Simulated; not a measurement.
# PtSe2 on SnSe2: bands of a van der Waals stack, part 4 of 4

On which sheet do the band edges of PtSe2 on SnSe2 lie?

DFT, PBE, plane-wave PAW, default files, scalar-relativistic (the session's first sound run).

So far, gap on the k-mesh (eV): step 2 (relaxation, PBE) 0.287; step 3 (bands by sheet, PBE) 0.232; step 4 (with spin–orbit coupling, PBE spin-orbit) 0.189; step 5 (with PBEsol) 0.185.

## (6) Another try

In this try the input is made faulty on purpose, to show what that does.

This step: DFT, PBE, plane-wave PAW, default files, scalar-relativistic; changed: basis.ecutrho_ratio = 1, scf.max_iter = 80.

File input.yaml:

```yaml
crystal:
  lattice:
    - [3.7675, 0.0, 0.0]
    - [-1.88375, 3.2627507088, 0.0]
    - [0.0, 0.0, 22.7367280191]
  atoms:
    - { symbol: Se, position: [0.3333333333, 0.6666666667, 0.6846536264] }
    - { symbol: Pt, position: [0.0, 0.0, 0.6277148771] }
    - { symbol: Se, position: [0.6666666667, 0.3333333333, 0.5714930621] }
    - { symbol: Se, position: [0.3333333333, 0.6666666667, 0.4547779406] }
    - { symbol: Sn, position: [0.0, 0.0, 0.3835490581] }
    - { symbol: Se, position: [0.6666666667, 0.3333333333, 0.3124290807] }
kpoints:
  mp_grid: { grid: [12, 12, 1] }
scf:
  occupations: { method: fermi_dirac, width: 0.02 }
  n_extra_bands: 9
  max_iter: 80
hamiltonian:
  xc: pbe
  pseudopotentials: { kind: paw }
output:
  forces: true
  write_potential: true
  volumetric_format: []
  dos:
    projected: true
    de: 0.05
    e_range: [-30, 12]
    method: { smearing: { sigma: 0.12, scheme: gaussian } }
efield:
  axis: 3
  dipole_correction: true
basis:
  ecutrho_ratio: 1
```

Launch:

```bash
> dft run input.yaml --threads 4 --pin off --max-ram 12288MiB --backend cpu --events-out ev --progress --plain --runs-dir out
```

Numbers of over 12 decimals in the logs are rounded to 6 here.

The log of the run:

```text
Warning: basis.ecutrho_ratio = 1 (ecutrho = 420 eV) is below the records' recommended 1680 eV
settings of this run that can trade accuracy for cost: basis.ecutrho_ratio < 4. Do not mix this run's numbers with those of runs without the same settings; the input reference describes each key
[...]
Crystal: 6 atoms, lattice volume = 279.489 Å³
Basis set: ecut = 420 eV, 5499 PW (Γ), exchange–correlation on 40×40×240 points (8 copies of the dense FFT grid, shifted against one another)
Bands: 57, of which v1, the nominal top of the filled ones, is band 48 counted from 1 (47 counted from 0)
Symmetry: 6 space group operations
[...]
k-points: 19 of 144 (time reversal used)
[...]
SCF iter   1: F=—  HF=-40429.033118 eV  |F-HF|=—  |Δ(HF+E_count)|=         —  Δρ=3.31e-3  dr2=5.38e-2  ethr=1.77e-3  p=0.007 e·Å  D=4.61e-3 V/Å  ΔV_dip=-0.10 eV  dr2_dipole=2.02e-3  V_vac-E_F(+/−)=5.06/5.17 eV  ⟨swp⟩=7.9  Hψ=4344  notcnv=0  defer=1
[...]
SCF iter   9: F=-40429.032986 eV  HF=-40429.032986 eV  |F-HF|=3.35e-7  |Δ(HF+E_count)|=   4.99e-6  Δρ=9.56e-6  dr2=8.24e-8  ethr=1.04e-10  p=-0.008 e·Å  D=-5.06e-3 V/Å  ΔV_dip=0.12 eV  dr2_dipole=1.00e-8  V_vac-E_F(+/−)=5.26/5.15 eV  ⟨swp⟩=16.8  Hψ=9115  notcnv=0
WARN: efield: at this solve's end the planar-averaged density reaches 2.78e-3 e/Å³ inside the ramp window [0.9046, 0.0925] (bound 1e-5 e/Å³), and -2.75e-3 e/Å³ on another of its planes; the window's nearer edge stands 5.00 Å from this solve's nearest atom along the axis. Its work functions, free energy, forces, stress, dipole, levels and responses can be off, and this figure does not tell by how much. The cell may have no vacuum along `efield.axis`. A short vacuum, a low `basis.ecutwfc` or `basis.ecutrho_ratio` and negative occupations (`scf.occupations.method`) can put density there. See the manual's quickstart, § The vacuum guard
SCF 1 converged in 9 iterations: F = -40429.032986 eV  dr2 = 8.24e-8
[...]
SCF converged after 9 iterations
Free energy (F): -40429.032986 eV
[...]
Internal energy: -40429.032945 eV  (E = F + TS)
E sigma→0 (E₀):  -40429.032965 eV
Entropy (-TS):   -0.000041 eV (-0.007 meV/atom)
Fermi energy:    2.567432 eV
Dipole field:    D = -0.004950 V/Å  (p = -0.007646 e·Å, saw-weighted, corrected)
Work function:   Φ+ = 5.2575 eV   Φ− = 5.1489 eV
[...]
Vacuum region:   at the solve's end the planar-averaged density reaches 2.78e-3 e/Å³ inside the ramp window [0.9046, 0.0925] (bound 1e-5 e/Å³), and -2.75e-3 e/Å³ on another of its planes
[...]
--- Forces (eV/Å), atoms counted from 1 ---
  atom   1  Se     0.00000000     0.00000000     0.47628756
  atom   2  Pt     0.00000000    -0.00000000     0.17884402
  atom   3  Se     0.00000000    -0.00000000     0.56473150
  atom   4  Se    -0.00000000    -0.00000000    -0.71467211
  atom   5  Sn    -0.00000000    -0.00000000    -0.13523186
  atom   6  Se    -0.00000000     0.00000000    -0.37224943
  max |Σ_I F_I| component: 2.29e-3 eV/Å
--- Band table (eV; the first three rows and the last of 19) ---
  k-point 0: bands = [... 44 lower, 1.7527, 1.8817, 1.9752, 1.9752, 3.9061, 4.9632, 4.9632, 5.1331, ... 5 higher]
  k-point 1: bands = [... 44 lower, 1.7816, 1.8650, 1.9933, 2.2385, 4.0825, 4.5879, 4.8587, 5.5783, ... 5 higher]
  k-point 2: bands = [... 44 lower, 1.7154, 1.8281, 1.9526, 2.3837, 3.6547, 4.3184, 4.6711, 5.9644, ... 5 higher]
  k-point 18: bands = [... 44 lower, 0.5704, 0.5785, 1.1461, 1.2998, 3.5148, 3.8596, 4.0281, 6.9732, ... 5 higher]
[...]
```

Run time: 11 s. Hardware: 4 threads of Arm Neoverse V2, shared host; peak memory 0.68 GiB.

Residual by cycle:

cycle, log10 residual and a bar from the least value:
```
        1       -1.3 ##############################
        2       -1.6 ############################
        3       -1.5 #############################
        4       -2.8 ######################
        5       -3.2 ####################
        6       -4.5 #############
        7       -5.1 ##########
        8       -6.1 #####
        9       -7.1
```

The run finished. A setting was moved off its sound value on purpose, so it serves as a test and not as the result.

The fault put into the input: a density cutoff under four times the waves' (basis.ecutrho_ratio = 1).

Side by side:

| quantity | this run | sound run | difference |
| --- | --- | --- | --- |
| free energy (eV) | -40429.03 | -40425.63 | -3.40 |
| energy at zero smearing (eV) | -40429.03 | -40425.63 | -3.40 |
| smearing term TS (eV) | 4.080e-5 | 5.073e-5 | -9.9e-6 |
| Fermi energy (eV) | 2.5674 | 2.5691 | -0.00167 |
| gap on the k-mesh (eV) | 0.24240 | 0.23234 | 0.0101 |
| share of occupied states in no projected shell (of the occupied states in the window) | 0.0067 | 0.0065 | 2.0e-4 |
| ionisation potential, upper face (eV) | 5.3876 | 5.3618 | 0.0258 |
| upper vacuum level less the lowest empty level (Kohn–Sham affinity) (eV) | 5.1452 | 5.1294 | 0.0158 |
| ionisation potential, lower face (eV) | 5.2779 | 5.2633 | 0.0146 |

## (7) What came out

```yaml
least_gap_of_the_main_run_on_its_meshes_and_path: 0.23 eV
ionisation_potential_upper_and_lower_face: 5.36 and 5.26 eV
strongest_listed_peak_within_13_ev_of_the_zero_at_1486p7_ev: 2.6 eV binding, mostly Pt 5d
strongest_listed_peak_within_13_ev_of_the_zero_at_21p2_ev: 2.6 eV binding, mostly Pt 5d
pt_5d_centre_of_the_filled_part: -3.76 eV (8.7 states an atom)
```

**Reading.** PtSe2 on SnSe2 has a gap of 0.23 eV without spin–orbit coupling and 0.16 eV with it. The valence top lies on both sheets and the conduction bottom on SnSe2, so the sheets' states mix at an edge. At 21.2 eV the valence spectrum has its highest listed peaks within 10.8 eV at 1.0 eV (Se 4p), 1.7 eV (Se 4p), 2.6 eV (Pt 5d), 3.9 eV (Pt 5d) and 5.1 eV (Pt 5d). At 1486.7 eV the valence spectrum has its highest listed peaks within 13 eV at 1.1 eV (Se 4p), 1.7 eV (mixed, Se 4p leading), 2.6 eV (Pt 5d), 3.8 eV (Pt 5d) and 5.1 eV (Pt 5d), and the deeper Sn 4d line at 21.8 eV is higher still (without the spin–orbit splitting that a measurement shows). The shell named is the one with most of the intensity, cross sections included, not always the one with most states there. In the main run, from 1486.7 eV towards hard X-rays the Se 4s share grows by 19 points, as its cross section falls more slowly with photon energy than those of the shells it gains on. With spin-orbit coupling on, the ionisation potential moves from 5.36 to 5.26 eV. With PBEsol, the ionisation potential moves from 5.36 to 5.39 eV. Where the k-mesh misses a band edge that the path finds, ionisation potential and affinity are moved to the path's edges (step: soc). Semilocal functionals put filled localised shells such as Sn 4d too near the top of the filled states. Semilocal Kohn–Sham gaps are too small. Each sheet is strained by 1.17 % to share the cell, which shifts its band edges from those of the free sheet.

[Logs are printed without paths, hosts, clocks, repeated set-up lines and the standing remarks that a program may print on its own settings, such as how far it seeks lower states.]

[Hosts, paths, dates, database ids (printed as entryN), source tags and the programs' standing remarks are cut or masked in the printed files.]

[Maps of the electrostatic potential energy from the program leave out the sawtooth potential of an applied field or a dipole correction, so their vacuum need not be flat; work functions include it.]
